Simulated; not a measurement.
Entries from a set of simulations; values are calculated unless marked as measured.

```json
{"subject": "Screened interactions in TiO2 (1T sheet)", "lattice_ang": [[-0.0, 2.0914, 2.0914], [2.0914, -2.0914, -0.0], [16.4876, 16.4876, -16.4876]], "atoms": [["Ti", 1.0, 1.0, 0.3218], ["O", 0.3333, 0.6667, 0.3554], ["O", 0.6667, 0.3333, 0.2881]], "method": "DFT, PBEsol, plane waves, PAW (and 1 further level or step)", "program": "unnamed code", "settings_of_one_run": "cutoff 420 eV, 12×12×1 k-mesh, smearing width 0.08 eV, default PAW, coordination {\"Ti\": \"octahedral\"}, magnetic state non-magnetic by constraint", "cost": "5 runs, 8.7 min in all on 4 threads of Arm Neoverse V1, shared host (the runs of this entry)", "notes": "The program’s warnings: xc potential rough in thin density. The structure was relaxed with PBEsol.", "results": {"ti_t2g": "U 4.45 eV, U′ 3.60 eV, J 0.41 eV, bare V 15.7 eV", "ti_d": "U 4.50 eV, U′ 3.68 eV, J 0.39 eV, bare V 15.9 eV", "ti_t2g_anion_p": "U 8.11 eV, U′ 6.99 eV, J 0.56 eV, bare V 18.2 eV", "ti_d_anion_p": "U 13.08 eV, U′ 11.93 eV, J 0.56 eV, bare V 19.1 eV", "method": "constrained RPA on non-magnetic PBEsol, 6×6×1 mesh, static; search for lower states off"}}
```

[Paths, hosts, dates, memory and timing lines, banners, echoed tables and standing remarks are left out of the program output.]

[Logs are printed without paths, hosts, clocks, repeated set-up lines and the standing remarks that a program may print on its own settings, such as how far it seeks lower states.]

[Runs of the session that timed out or met a known fault of the program may be left out.]

[Hosts, paths, dates, database ids (printed as entryN), source tags and the programs' standing remarks are cut or masked in the printed files.]
